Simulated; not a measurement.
**NaF (001) on NbC(001): work function and capacitance**

Wanted: Δφ, ε and EOT of NaF (001) on NbC(001).

Method: plane-wave DFT, LDA, built-in PAW.

## 1. Set-up

The cell holds 8 atoms: 4 Nb and 4 C. Its edges and angles: a = 3.274 Å, b = 3.274 Å, c = 24.519 Å, α = 90.0°, β = 90.0°, γ = 90.0°. Vacuum lies along c.

Structure file:

```cif
data_structure
_symmetry_space_group_name_H-M 'P 1'
_symmetry_Int_Tables_number 1
_cell_length_a 3.2739
_cell_length_b 3.2739
_cell_length_c 24.5190
_cell_angle_alpha 90.000
_cell_angle_beta 90.000
_cell_angle_gamma 90.000
_cell_volume 262.81
loop_
_atom_site_label
_atom_site_type_symbol
_atom_site_fract_x
_atom_site_fract_y
_atom_site_fract_z
_atom_site_occupancy
Nb1 Nb 0.50000 0.50000 0.36706 1
C2 C 0.00000 0.00000 0.36706 1
Nb3 Nb 0.00000 0.00000 0.45569 1
C4 C 0.50000 0.50000 0.45569 1
Nb5 Nb 0.50000 0.50000 0.54431 1
C6 C 0.00000 0.00000 0.54431 1
Nb7 Nb 0.00000 0.00000 0.63294 1
C8 C 0.50000 0.50000 0.63294 1
```

## 2. The bare metal

The metal alone, strained to the film's lattice, gives the work function from which the change is counted. The dipole correction removes the false field that a one-sided slab makes across the periodic vacuum, so each face gets a flat vacuum level of its own.

input.yaml

```yaml
crystal:
  lattice:
    - [3.2739044, 0.0, 0.0]
    - [0.0, 3.2739044, 0.0]
    - [0.0, 0.0, 24.5189853842]
  atoms:
    - { symbol: Nb, position: [0.5, 0.5, 0.367062497] }
    - { symbol: C, position: [0.0, 0.0, 0.367062497] }
    - { symbol: Nb, position: [0.0, 0.0, 0.455687499] }
    - { symbol: C, position: [0.5, 0.5, 0.455687499] }
    - { symbol: Nb, position: [0.5, 0.5, 0.544312501] }
    - { symbol: C, position: [0.0, 0.0, 0.544312501] }
    - { symbol: Nb, position: [0.0, 0.0, 0.632937503] }
    - { symbol: C, position: [0.5, 0.5, 0.632937503] }
kpoints:
  mp_grid: { grid: [10, 10, 1] }
hamiltonian:
  xc: lda
scf:
  occupations: { method: fermi_dirac, width: 0.1 }
  convergence: { dr2_threshold: 1.0e-09 }
efield:
  axis: 3
  dipole_correction: true
  ramp_position: 0.97
  ramp_width: 0.06
relax:
  f_tol: 0.01
  max_steps: 90
  constraints: [{ sites: [0, 1, 2, 3] }]
output:
  write_potential: true
  write_density: true
  volumetric_format: npy
```

On the command line:

```bash
dft run input.yaml --threads 4 --pin off --max-ram 12288MiB --backend cpu --events-out ev --progress --plain --runs-dir out
```

Numbers of over 12 decimals in the logs are rounded to 6 here.

Output:

```text
Engine: dft, aarch64-unknown-linux-gnu
Pseudopotentials: kind: paw
Pseudopotential: Nb, paw, valence charge 13, recommended cutoff 420 eV (normal), Nb.paw
Pseudopotential: C, paw, valence charge 4, recommended cutoff 420 eV (normal), C.paw
Functional definition: SPW92
  exchange = slater_x
  correlation = pw_c
Crystal: 8 atoms, lattice volume = 262.806 Å³
Basis set: ecut = 420 eV, 5185 PW (Γ)
Bands: 42, of which v1, the nominal top of the filled ones, is band 34 counted from 1 (33 counted from 0)
Symmetry: 8 space group operations
k-points: 21 of 100
Non-local potential: Nb, projectors of the file, l = 0: 3, l = 1: 2, l = 2: 2, l = 3: 1
Non-local potential: C, projectors of the file, l = 0: 2, l = 1: 2, l = 2: 1
PAW form: soft (Blöchl's): semilocal exchange-correlation on the pseudo side does not see the compensation charge
PAW frozen core: Nb, regenerated for the run's functional, and the local potential with it (the file was generated under x = pbe(κ = 0.804, μ = 0.219515), c = pbe(β = 0.066725))
PAW frozen core: C, regenerated for the run's functional, and the local potential with it (the file was generated under x = pbe(κ = 0.804, μ = 0.219515), c = pbe(β = 0.066725))
PAW one-centre angular grid: Nb, 590 points (default); XC on 64 Gauss nodes
PAW one-centre angular grid: C, 110 points (default); XC on 64 Gauss nodes
Initial density: superposition of atomic densities (neutral atoms: chi_scale 0, normalization atom), corrected by the library's trained network
Initial wavefunctions: pseudopotential atomic-orbital guess
Functional: x = slater, c = lda
SCF iter   1: F=—  HF=-18743.537221 eV  |F-HF|=—  |Δ(HF+E_count)|=         —  Δρ=5.21e-3  dr2=1.00e-1  ethr=1.77e-3  p=0.000 e·Å  D=2.36e-14 V/Å  ΔV_dip=-0.00 eV  dr2_dipole=1.18e-8  V_vac-E_F(+/−)=3.79/3.79 eV  ⟨swp⟩=7.6  Hψ=4159  notcnv=0
efield: sawtooth ramp at fractional position 0.9700 (set: `efield.ramp_position`, or a place that a band, a saddle search or an elastic batch's reference lends), width 0.0600; the density the first Hamiltonian is built on has a dipole p = 0.000 e·Å; the dipole correction subtracts the counter field D = 2.36e-14 V/Å, which shifts the + side's vacuum level by -0.00 eV against the − side's; the planar-averaged density in the ramp window peaks in size at 1.4e-5 e/Å³
preconditioner: auto → LDOS  [metal: Δε(μ)=0.012 eV  Ē_g=6.558 eV  σ=0.100 eV  W_gap=0.03  n_scr=52 (ndim 8)  ℏωp=13.7 eV  f_vac=0.574  D(μ)=3.95/eV (n_scr^D=12)  β→1.0]
SCF iter   2: F=—  HF=-18743.537396 eV  |F-HF|=—  |Δ(HF+E_count)|=   1.75e-4  Δρ=4.39e-3  dr2=7.22e-2  ethr=1.47e-4  p=-0.000 e·Å  D=-2.49e-6 V/Å  ΔV_dip=0.00 eV  dr2_dipole=4.46e-12  V_vac-E_F(+/−)=3.81/3.81 eV  ⟨swp⟩=2.0  Hψ=1567  notcnv=0
SCF iter   3: F=—  HF=-18743.524443 eV  |F-HF|=—  |Δ(HF+E_count)|=   1.30e-2  Δρ=1.01e-3  dr2=3.99e-3  ethr=1.06e-4  p=-0.000 e·Å  D=-5.90e-7 V/Å  ΔV_dip=0.00 eV  dr2_dipole=7.44e-9  V_vac-E_F(+/−)=3.80/3.80 eV  ⟨swp⟩=2.0  Hψ=1256  notcnv=0
SCF iter   4: F=—  HF=-18743.523789 eV  |F-HF|=—  |Δ(HF+E_count)|=   6.54e-4  Δρ=1.16e-4  dr2=9.81e-5  ethr=5.87e-6  p=0.000 e·Å  D=6.96e-7 V/Å  ΔV_dip=-0.00 eV  dr2_dipole=7.43e-9  V_vac-E_F(+/−)=3.80/3.80 eV  ⟨swp⟩=3.0  Hψ=1353  notcnv=0
SCF iter   5: F=—  HF=-18743.523808 eV  |F-HF|=—  |Δ(HF+E_count)|=   1.88e-5  Δρ=3.12e-5  dr2=5.29e-6  ethr=1.44e-7  p=0.000 e·Å  D=3.80e-7 V/Å  ΔV_dip=-0.00 eV  dr2_dipole=5.24e-11  V_vac-E_F(+/−)=3.80/3.80 eV  ⟨swp⟩=2.4  Hψ=1441  notcnv=0
SCF iter   6: F=—  HF=-18743.524086 eV  |F-HF|=—  |Δ(HF+E_count)|=   2.78e-4  Δρ=1.12e-5  dr2=5.09e-7  ethr=7.79e-9  p=0.000 e·Å  D=2.21e-7 V/Å  ΔV_dip=-0.00 eV  dr2_dipole=2.93e-10  V_vac-E_F(+/−)=3.79/3.79 eV  ⟨swp⟩=2.8  Hψ=1763  notcnv=0
SCF iter   7: F=—  HF=-18743.524086 eV  |F-HF|=—  |Δ(HF+E_count)|=   4.63e-7  Δρ=2.40e-6  dr2=7.27e-8  ethr=7.49e-10  p=0.000 e·Å  D=6.72e-8 V/Å  ΔV_dip=-0.00 eV  dr2_dipole=2.05e-10  V_vac-E_F(+/−)=3.79/3.80 eV  ⟨swp⟩=2.1  Hψ=1336  notcnv=0
SCF iter   8: F=—  HF=-18743.524086 eV  |F-HF|=—  |Δ(HF+E_count)|=   1.18e-8  Δρ=1.09e-6  dr2=6.33e-9  ethr=1.07e-10  p=0.000 e·Å  D=6.97e-8 V/Å  ΔV_dip=-0.00 eV  dr2_dipole=5.84e-11  V_vac-E_F(+/−)=3.80/3.80 eV  ⟨swp⟩=2.3  Hψ=1276  notcnv=0
SCF iter   9: F=—  HF=-18743.524086 eV  |F-HF|=—  |Δ(HF+E_count)|=   9.08e-9  Δρ=7.44e-7  dr2=2.84e-9  ethr=1.47e-12  p=-0.000 e·Å  D=-1.66e-8 V/Å  ΔV_dip=0.00 eV  dr2_dipole=2.70e-10  V_vac-E_F(+/−)=3.80/3.80 eV  ⟨swp⟩=9.8  Hψ=6117  notcnv=0
SCF iter  10: F=-18743.524086 eV  HF=-18743.524086 eV  |F-HF|=7.28e-11  |Δ(HF+E_count)|=  2.95e-10  Δρ=1.89e-7  dr2=1.94e-10  ethr=1.47e-12  p=0.000 e·Å  D=7.24e-9 V/Å  ΔV_dip=-0.00 eV  dr2_dipole=5.69e-12  V_vac-E_F(+/−)=3.80/3.80 eV  ⟨swp⟩=6.7  Hψ=5509  notcnv=0
SCF 1 converged in 10 iterations: F = -18743.524086 eV  dr2 = 1.94e-10
  greatest PAW one-centre occupation: 0.997 electrons in one spin orbital (limit 2), on the Nb atom at site 2 (counted from 0), in its partial waves of l = 0
relax step   1: F+E_penalty+E_count = -18743.52408607 eV  Δ(F+E_penalty+E_count) = +0.000e0 eV  max|allowed force component| = 2.641e0 eV/Å  Δτ_max = 0.0000 Å  (10 SCF iters, accepted)
Initial density: handed on by an earlier stage of this run
Initial wavefunctions: those handed on with the density
iter 1 solved again at ethr=9.52e-4 eV; its pass at ethr=3.10e-3 eV (dr2=6.47e-1 eV) is discarded
SCF iter   1: F=—  HF=-18743.686355 eV  |F-HF|=—  |Δ(HF+E_count)|=         —  Δρ=1.05e-2  dr2=7.02e-1  ethr=9.52e-4  p=0.000 e·Å  D=1.60e-7 V/Å  ΔV_dip=-0.00 eV  dr2_dipole=2.43e-1  V_vac-E_F(+/−)=3.87/3.87 eV  ⟨swp⟩=1.5  Hψ=3517  notcnv=0
efield: sawtooth ramp at fractional position 0.9700 (set: `efield.ramp_position`, or a place that a band, a saddle search or an elastic batch's reference lends), width 0.0600; the density the first Hamiltonian is built on has a dipole p = 0.000 e·Å; the dipole correction subtracts the counter field D = 1.60e-7 V/Å, which shifts the + side's vacuum level by -0.00 eV against the − side's; the planar-averaged density in the ramp window peaks in size at 6.6e-7 e/Å³
eigensolver tolerance schedule calibrated: the retry pair's looser diagonalisation under-reported the residual by θ = 0.08 (0.15/decade); ethr = c·dr2/N_el runs at the constant in force after the calibration composes with the one it found (an armed cap, an earlier calibration), c = 4.3e-2
preconditioner: auto → LDOS  [metal: Δε(μ)=0.022 eV  Ē_g=6.676 eV  σ=0.100 eV  W_gap=0.05  n_scr=52 (ndim 8)  ℏωp=13.7 eV  f_vac=0.580  D(μ)=3.62/eV (n_scr^D=12)  β→1.0]
[...]
SCF iter   8: F=—  HF=-18743.746313 eV  |F-HF|=—  |Δ(HF+E_count)|=   7.93e-8  Δρ=1.97e-6  dr2=1.55e-8  ethr=1.19e-10  p=-0.019 e·Å  D=-1.30e-2 V/Å  ΔV_dip=0.32 eV  dr2_dipole=4.61e-11  V_vac-E_F(+/−)=4.07/3.75 eV  ⟨swp⟩=3.1  Hψ=1854  notcnv=0
SCF iter   9: F=-18743.746313 eV  HF=-18743.746313 eV  |F-HF|=1.23e-9  |Δ(HF+E_count)|=   5.23e-9  Δρ=5.17e-7  dr2=9.82e-10  ethr=1.47e-12  p=-0.019 e·Å  D=-1.30e-2 V/Å  ΔV_dip=0.32 eV  dr2_dipole=5.00e-12  V_vac-E_F(+/−)=4.06/3.75 eV  ⟨swp⟩=7.3  Hψ=6412  notcnv=0
SCF 3 converged in 9 iterations: F = -18743.746313 eV  dr2 = 9.82e-10
relax step   3: F+E_penalty+E_count = -18743.74631301 eV  Δ(F+E_penalty+E_count) = -1.273e-1 eV  max|allowed force component| = 4.248e-1 eV/Å  Δτ_max = 0.0683 Å  (9 SCF iters, accepted)
[...]
relax step   4: F+E_penalty+E_count = -18743.75206566 eV  Δ(F+E_penalty+E_count) = -5.753e-3 eV  max|allowed force component| = 9.984e-2 eV/Å  Δτ_max = 0.0318 Å  (8 SCF iters, accepted)
[...]
relax step   5: F+E_penalty+E_count = -18743.75244249 eV  Δ(F+E_penalty+E_count) = -3.768e-4 eV  max|allowed force component| = 3.813e-2 eV/Å  Δτ_max = 0.0144 Å  (8 SCF iters, accepted)
SCF iter   1: F=—  HF=-18743.752728 eV  |F-HF|=—  |Δ(HF+E_count)|=         —  Δρ=5.48e-4  dr2=2.02e-3  ethr=3.15e-5  p=-0.020 e·Å  D=-1.40e-2 V/Å  ΔV_dip=0.34 eV  dr2_dipole=1.39e-4  V_vac-E_F(+/−)=4.08/3.73 eV  ⟨swp⟩=2.3  Hψ=1506  notcnv=0
efield: sawtooth ramp at fractional position 0.9700 (set: `efield.ramp_position`, or a place that a band, a saddle search or an elastic batch's reference lends), width 0.0600; the density the first Hamiltonian is built on has a dipole p = -0.020 e·Å; the dipole correction subtracts the counter field D = -1.40e-2 V/Å, which shifts the + side's vacuum level by +0.34 eV against the − side's; the planar-averaged density in the ramp window peaks in size at 1.1e-6 e/Å³
preconditioner: auto → LDOS  [metal: Δε(μ)=0.047 eV  Ē_g=6.662 eV  σ=0.100 eV  W_gap=0.12  n_scr=52 (ndim 8)  ℏωp=13.7 eV  f_vac=0.577  D(μ)=3.60/eV (n_scr^D=12)  β→1.0]
SCF iter   2: F=—  HF=-18743.752526 eV  |F-HF|=—  |Δ(HF+E_count)|=   2.02e-4  Δρ=2.93e-4  dr2=3.18e-4  ethr=2.98e-6  p=-0.020 e·Å  D=-1.41e-2 V/Å  ΔV_dip=0.35 eV  dr2_dipole=2.82e-6  V_vac-E_F(+/−)=4.08/3.73 eV  ⟨swp⟩=2.0  Hψ=1448  notcnv=0
SCF iter   3: F=—  HF=-18743.752452 eV  |F-HF|=—  |Δ(HF+E_count)|=   7.40e-5  Δρ=7.83e-5  dr2=3.19e-5  ethr=4.68e-7  p=-0.020 e·Å  D=-1.40e-2 V/Å  ΔV_dip=0.34 eV  dr2_dipole=1.66e-7  V_vac-E_F(+/−)=4.08/3.74 eV  ⟨swp⟩=2.8  Hψ=1647  notcnv=0
SCF iter   4: F=—  HF=-18743.752446 eV  |F-HF|=—  |Δ(HF+E_count)|=   5.18e-6  Δρ=1.46e-5  dr2=8.58e-7  ethr=4.69e-8  p=-0.020 e·Å  D=-1.40e-2 V/Å  ΔV_dip=0.34 eV  dr2_dipole=9.23e-10  V_vac-E_F(+/−)=4.08/3.74 eV  ⟨swp⟩=2.7  Hψ=1501  notcnv=0
SCF iter   5: F=—  HF=-18743.752726 eV  |F-HF|=—  |Δ(HF+E_count)|=   2.80e-4  Δρ=3.58e-6  dr2=4.74e-8  ethr=1.26e-9  p=-0.020 e·Å  D=-1.40e-2 V/Å  ΔV_dip=0.34 eV  dr2_dipole=3.29e-9  V_vac-E_F(+/−)=4.08/3.74 eV  ⟨swp⟩=2.0  Hψ=1537  notcnv=0
SCF iter   6: F=—  HF=-18743.752726 eV  |F-HF|=—  |Δ(HF+E_count)|=   6.57e-8  Δρ=1.35e-6  dr2=8.09e-9  ethr=6.96e-11  p=-0.020 e·Å  D=-1.40e-2 V/Å  ΔV_dip=0.34 eV  dr2_dipole=2.40e-9  V_vac-E_F(+/−)=4.08/3.74 eV  ⟨swp⟩=2.9  Hψ=1720  notcnv=0
SCF iter   7: F=—  HF=-18743.752726 eV  |F-HF|=—  |Δ(HF+E_count)|=   1.02e-8  Δρ=3.77e-7  dr2=1.14e-9  ethr=1.19e-11  p=-0.020 e·Å  D=-1.40e-2 V/Å  ΔV_dip=0.34 eV  dr2_dipole=5.69e-10  V_vac-E_F(+/−)=4.08/3.74 eV  ⟨swp⟩=2.0  Hψ=1223  notcnv=0
SCF iter   8: F=-18743.752726 eV  HF=-18743.752726 eV  |F-HF|=3.64e-12  |Δ(HF+E_count)|=  1.64e-10  Δρ=1.57e-7  dr2=7.64e-11  ethr=1.47e-12  p=-0.020 e·Å  D=-1.40e-2 V/Å  ΔV_dip=0.34 eV  dr2_dipole=9.67e-12  V_vac-E_F(+/−)=4.08/3.74 eV  ⟨swp⟩=8.6  Hψ=5572  notcnv=0
SCF 6 converged in 8 iterations: F = -18743.752726 eV  dr2 = 7.64e-11
relax step   6: F+E_penalty+E_count = -18743.75272611 eV  Δ(F+E_penalty+E_count) = -2.836e-4 eV  max|allowed force component| = 9.502e-4 eV/Å  Δτ_max = 0.0061 Å  (8 SCF iters, accepted)
NSCF: frozen V_eff on 21 k-points
the band table was solved once a step of the walk had ended and its energy, with any forces and stress, was formed, with the checks that follow a solve (4060 applications of the Hamiltonian). They found nothing against the state; the energy, forces and stress were not computed again (output.eigenvalues in the input reference)
WARN: The output density's exchange-correlation potential varies sharply where the density is thin. Do not read a vacuum level from v_tot or v_xc, or from such a field of the output density. On a cell that repeats whose density bears no net charge and no dipole along the vacuum's axis use v_es (v_loc + v_h of the components); under efield.dipole_correction with no amplitude use v_es + v_field, which holds any externa [...]
SCF converged after 8 iterations
Free energy (F): -18743.752726 eV
Harris-Foulkes:  -18743.752726 eV  (|F-HF|=3.64e-12)
Internal energy: -18743.632276 eV  (E = F + TS)
E sigma→0 (E₀):  -18743.692501 eV
Entropy (-TS):   -0.120450 eV (-15.056 meV/atom)
Fermi energy:    3.764097 eV
Dipole field:    D = -0.013961 V/Å  (p = -0.020276 e·Å, saw-weighted, corrected)
Work function:   Φ+ = 4.0781 eV   Φ− = 3.7358 eV
Levels:          The Fermi level and band energies are counted from a zero that moves with the ramp; work functions are not
--- Per-component energies (eV) ---
  E_band       = -1136.630516
  E_kinetic    = 1914.291944
  E_local      = -71655.279556  (includes V_loc(G=0)·N_el)
  E_nonlocal   = 599.405403
  E_hartree    = 34776.270553
  E_xc         = -884.029079
  E_vxc        = -1081.903904  (∫ρ·V_xc dr)
  E_paw        = -12221.393005  (= ΣΔE_a)
  E_vpaw       = -465.659939  (= ΣTr[D̂ρ^β])
  E_aug_tail   = 0.000055  (compensation charges beyond the density's cutoff)
  E_efield     = 0.000142  (sawtooth field / dipole correction)
  E_vefield    = -0.025388  (∫n·V_field dr)
  E_ewald      = 28725.147162
  E_core_change = 1.954107  (= ΣΔE_core)
  E_smearing   = -0.120450  (= −TS)
  E_closure    = -0.000000  (closes the sum)
  Σ components = -18743.752726   (vs F -18743.752726, Δ=0.00e0)
--- Forces (eV/Å), atoms counted from 1 ---
  atom   1  Nb     0.00000000     0.00000000     2.75547013
  atom   2  C      0.00000000     0.00000000    -1.11769419
  atom   3  Nb     0.00000000     0.00000000     0.30311385
  atom   4  C      0.00000000     0.00000000    -1.94352832
  atom   5  Nb    -0.00000000     0.00000000     0.00059165
  atom   6  C      0.00000000     0.00000000     0.00059849
  atom   7  Nb    -0.00000000     0.00000000     0.00095016
  atom   8  C      0.00000000     0.00000000     0.00059481
  max |Σ_I F_I| component: 9.66e-5 eV/Å
--- Band table (eV; the first three rows and the last of 21) ---
  k-point 0: bands = [... 30 lower, 1.8454, 2.0638, 2.0638, 2.6747, 3.3006, 3.3006, 3.8078, 3.8081, ... 4 higher]
  k-point 1: bands = [... 30 lower, 1.7858, 2.1205, 2.3367, 2.4324, 2.5531, 3.3757, 3.4440, 3.8815, ... 4 higher]
  k-point 2: bands = [... 30 lower, 1.0585, 1.2682, 2.7413, 3.0013, 3.1966, 3.3626, 3.8303, 4.0728, ... 4 higher]
  k-point 20: bands = [... 30 lower, 2.0777, 2.0777, 2.3486, 2.6302, 4.1779, 4.1779, 5.6511, 6.0030, ... 4 higher]
--- Relaxed structure (6 steps of the walk, 6 accepted, 0 SCFs on fresh bases) ---
  F+E_penalty+E_count = -18743.75272611 eV   max|allowed force component| = 9.502e-4 eV/Å
  atoms:
    - { symbol: Nb, position: [0.5, 0.5, 0.367062497] }
    - { symbol: C, position: [0.0, 0.0, 0.367062497] }
    - { symbol: Nb, position: [0.0, 0.0, 0.455687] }
    - { symbol: C, position: [0.5, 0.5, 0.455687] }
    - { symbol: Nb, position: [0.5, 0.5, 0.542776] }
    - { symbol: C, position: [0, 0.0, 0.546034] }
    - { symbol: Nb, position: [0, 0.0, 0.627994] }
    - { symbol: C, position: [0.5, 0.5, 0.633526] }
```

The job ended after 35 s (4 threads of Arm Neoverse V1, shared host; peak memory 0.6 GiB; 2.3 min of CPU time).

Relaxation path:

| step | energy less that of the first step (eV) | largest force component (eV/Å) |
| --- | --- | --- |
| 1 | 0.0000 | 2.6407 |
| 2 | -0.0949 | 2.0099 |
| 3 | -0.2222 | 0.4248 |
| 4 | -0.2280 | 0.0998 |
| 5 | -0.2284 | 0.0381 |
| 6 | -0.2286 | 0.0009 |

Forces are held to the 8 operations that the run works with; a distortion that breaks them can't arise in this run.

The atoms that moved most (Å):

| atom | dx | dy | dz | length |
| --- | --- | --- | --- | --- |
| Nb7 | 0.000 | 0.000 | -0.121 | 0.121 |
| C6 | 0.000 | 0.000 | 0.042 | 0.042 |
| Nb5 | 0.000 | 0.000 | -0.038 | 0.038 |
| C8 | 0.000 | 0.000 | 0.014 | 0.014 |

This step gave:

| Item | Value |
| --- | --- |
| energy at zero smearing | -18743.6925 eV |
| work function, upper face | 4.078 eV |
| work function, lower face | 3.736 eV |
| dipole along the normal | -0.02028 e·Å |
| step between the vacuum levels | 0.3423 eV |

Running mean over 2.173 and then 2.315 Å of the planar mean; the ramp of the sawtooth is left out. Electron's electrostatic potential energy less the Fermi level against z:

z (Å), electron's electrostatic potential energy less the Fermi level (eV) and a bar from the least value:
```
      3.0        3.7 #############################
      3.5        3.7 #############################
      4.0        3.7 #############################
      4.5        3.7 #############################
      5.0        3.7 #############################
      5.5        3.7 #############################
      6.0        3.5 #############################
      6.5        2.9 ############################
      7.0        1.1 #########################
      7.5       -1.6 ####################
      8.0       -4.8 ##############
      8.5       -7.8 ########
      9.0      -10.2 ####
      9.5      -11.4 ##
     10.0      -11.8 #
     10.5      -11.9 #
     11.0      -12.0 #
     11.5      -12.1 
     12.0      -12.1 
     12.5      -12.2 
     13.0      -12.2 
     13.5      -12.3 
     14.0      -12.3 
     14.5      -12.1 
     15.0      -11.6 #
     15.5      -10.1 ####
     16.0       -7.3 #########
     16.5       -4.1 ###############
     17.0       -0.9 #####################
     17.5        1.8 ##########################
     18.0        3.3 #############################
     18.5        3.9 ##############################
     19.0        4.0 ##############################
     19.5        4.1 ##############################
     20.0        4.1 ##############################
     20.5        4.1 ##############################
     21.0        4.1 ##############################
     21.5        4.1 ##############################
```

The relaxation took 6 steps and lowered the energy by 0.23 eV; the largest force on the free atoms ends at 9.5e-4 eV/Å.

The work function of the upper face is 4.08 eV.

(Part 1 of 5 ends here.)

[Logs are printed without paths, hosts, clocks, repeated set-up lines and the standing remarks that a program may print on its own settings, such as how far it seeks lower states.]

[Hosts, paths, dates, database ids (printed as entryN), source tags and the programs' standing remarks are cut or masked in the printed files.]

[Maps of the electrostatic potential energy from the program leave out the sawtooth potential of an applied field or a dipole correction, so their vacuum need not be flat; planar profiles and work functions include it.]
